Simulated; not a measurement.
# Random alloy of the diamond Si-Ge line, x = 0.75 (64 atoms), relaxed: mesh and functional compared

Which bonds does the relaxation leave, and how do the Kohn-Sham gap, forces and pressure change with k-mesh and functional?

Calculated with an electronic-structure code: Kohn-Sham DFT, PBE, PAW (set soft_2), plane waves; cutoff 420 eV, Γ point, fermi-dirac smearing of 0.025 eV.

**The cell**

The cell holds 64 atoms: 16 Si and 48 Ge. Its edges and angles: a = 11.374 Å, b = 11.374 Å, c = 11.374 Å, α = 90.0°, β = 90.0°, γ = 90.0°. It derives from Si (diamond Si-Ge) and Ge, repeated 2×2×2. Diamond Si-Ge: 64 atoms, 48 of 64 Si sites given to Ge at random, cell and internal coordinates interpolated linearly between the end members (Vegard's rule); not relaxed, displaced by a Gaussian of 0.02 Å. Lattice constants are starting values near those of PBE.

Cell and atoms were relaxed with PBE. The walk converged after 4 steps by the program's count, with a largest force component of 0.00255 eV/Å; it began at an r.m.s. force component of 0.33 eV/Å. The edges went from 11.374, 11.374, 11.374 to 11.359, 11.359, 11.360 Å, and the volume from 22.994 to 22.903 Å³ an atom (-0.4 %).

The input of the reference single point:

```yaml
crystal:
  lattice:
    - [11.35936, 0.00117, 0.00175]
    - [0.00117, 11.3593, -0.0006]
    - [0.00175, -0.0006, 11.35992]
  atoms:
    - { symbol: Si, position: [0.00167, 0.99976, 0.00094] }
    - { symbol: Ge, position: [0.12523, 0.12597, 0.12589] }
    - { symbol: Si, position: [0.00257, 0.25247, 0.25349] }
    - { symbol: Si, position: [0.12178, 0.376, 0.37659] }
    [... 58 atom lines left out ...]
    - { symbol: Ge, position: [0.75195, 0.749, 0.5005] }
    - { symbol: Ge, position: [0.87736, 0.8739, 0.62668] }
kpoints:
  mp_grid: { grid: [1, 1, 1] }
hamiltonian:
  xc: pbe
scf:
  occupations: { method: fermi_dirac, width: 0.025 }
output:
  forces: true
  stress: true
  populations: true
  dos:
    method: { smearing: { sigma: 0.08 } }
    de: 0.05
    projected: { site_lists: { Ge: [Ge], Si: [Si] } }
  eigenvalues: true
  write_density: true
  write_potential: true
  volumetric_format: npy
```

**Bonds after relaxation**

Bonds by pair of elements; cutoffs follow the first minimum of g(r), held within bounds set by covalent radii, and pairs that aren't listed don't count as bonded:

```csv
pair A-B,cutoff (Å),bonds,mean length (Å),spread (Å),shortest (Å),B about A,A about B
Ge-Ge,2.88,72,2.48,0.009,2.46,3,3
Ge-Si,2.88,48,2.44,0.012,2.42,1,3
Si-Si,2.83,8,2.40,0.008,2.39,1,1
```

How many atoms have how many bonded neighbours:

```csv
element,mean,4
Ge,4,48
Si,4,16
```

**Levels of theory**

Single points at the relaxed geometry:

| functional | k-mesh | Kohn-Sham gap (eV) | pressure (GPa) | r.m.s. force component (eV/Å) | SCF cycles | time |
| --- | --- | --- | --- | --- | --- | --- |
| PBE | 1×1×1 | 0.229 | 0.00 | 0.001 | 8 | 30 s |
| PBE | 2×2×2 | 0.232 | -0.14 | 0.016 | 9 | 5.6 min |
| HSE06 | 1×1×1 | 0.926 | -2.25 | 0.031 | 27 | 9.4 min |
| r2SCAN | 1×1×1 | 0.502 | -2.56 | 0.031 | 9 | 72 s |
| PBEsol | 1×1×1 | 0.161 | -2.54 | 0.019 | 7 | 27 s |

The gap is that between the highest filled and lowest empty Kohn-Sham level on the run's k-points. Cutoffs: 420 eV for PBE, HSE06 and PBEsol; 500 eV for r2SCAN. Times come from shared hosts and are rough.

**Findings**

The Kohn-Sham gap is 0.23 eV with PBE on the 1×1×1 mesh and 0.23 eV on 2×2×2. On the 1×1×1 mesh HSE06 changes the gap by +0.70 eV against PBE. Carrying that shift over to the 2×2×2 mesh gives 0.23 + 0.70 = 0.93 eV, an estimate that takes the shift to be alike at all k-points. On the reference's mesh the gap changes with r2SCAN by +0.27 eV and PBEsol by -0.07 eV. Against the reference the pressure changes with HSE06 by -2.3 GPa, r2SCAN by -2.6 GPa and PBEsol by -2.5 GPa; a negative change means a smaller volume than PBE would take. The denser mesh moves the energy by -125.4 meV/atom and the pressure by -0.14 GPa, so the reference mesh, on which the relaxation ran, isn't converged.

Limits: All single points share the geometry relaxed with PBE. One random arrangement of the atoms on their sites. In some runs the program notes that it cut back its work space to fit the memory limit, the gap was narrow in the semilocal warm-up, the exchange threshold is loose for the stress and the SCF threshold is loose for the stress. Spin–orbit coupling is left out; it splits the top valence bands of compounds with Ge, As, Se, Sb or Te and narrows their gaps.

Wall times in the study that this comes from, which may hold more runs than are used here (SiGe3, 64 atoms), all on 4 threads of Arm Neoverse V1, shared host:

| run | level | k-mesh | cutoff | wall time |
| --- | --- | --- | --- | --- |
| SCF | PBE | 1×1×1 | 420 eV | 16 s |
| cell relaxation | PBE | 1×1×1 | 420 eV | 79 s |
| SCF and DOS | PBE | 1×1×1 | 420 eV | 30 s |
| SCF and DOS | PBE | 2×2×2 | 420 eV | 5.6 min |
| SCF and DOS | HSE06 | 1×1×1 | 420 eV | 9.4 min |
| SCF and DOS | r2SCAN | 1×1×1 | 500 eV | 72 s |
| SCF and DOS | PBEsol | 1×1×1 | 420 eV | 27 s |

[Logs are printed without paths, hosts, clocks, repeated set-up lines and the standing remarks that a program may print on its own settings, such as how far it seeks lower states.]

[Hosts, paths, dates, database ids (printed as entryN), source tags and the programs' standing remarks are cut or masked in the printed files.]
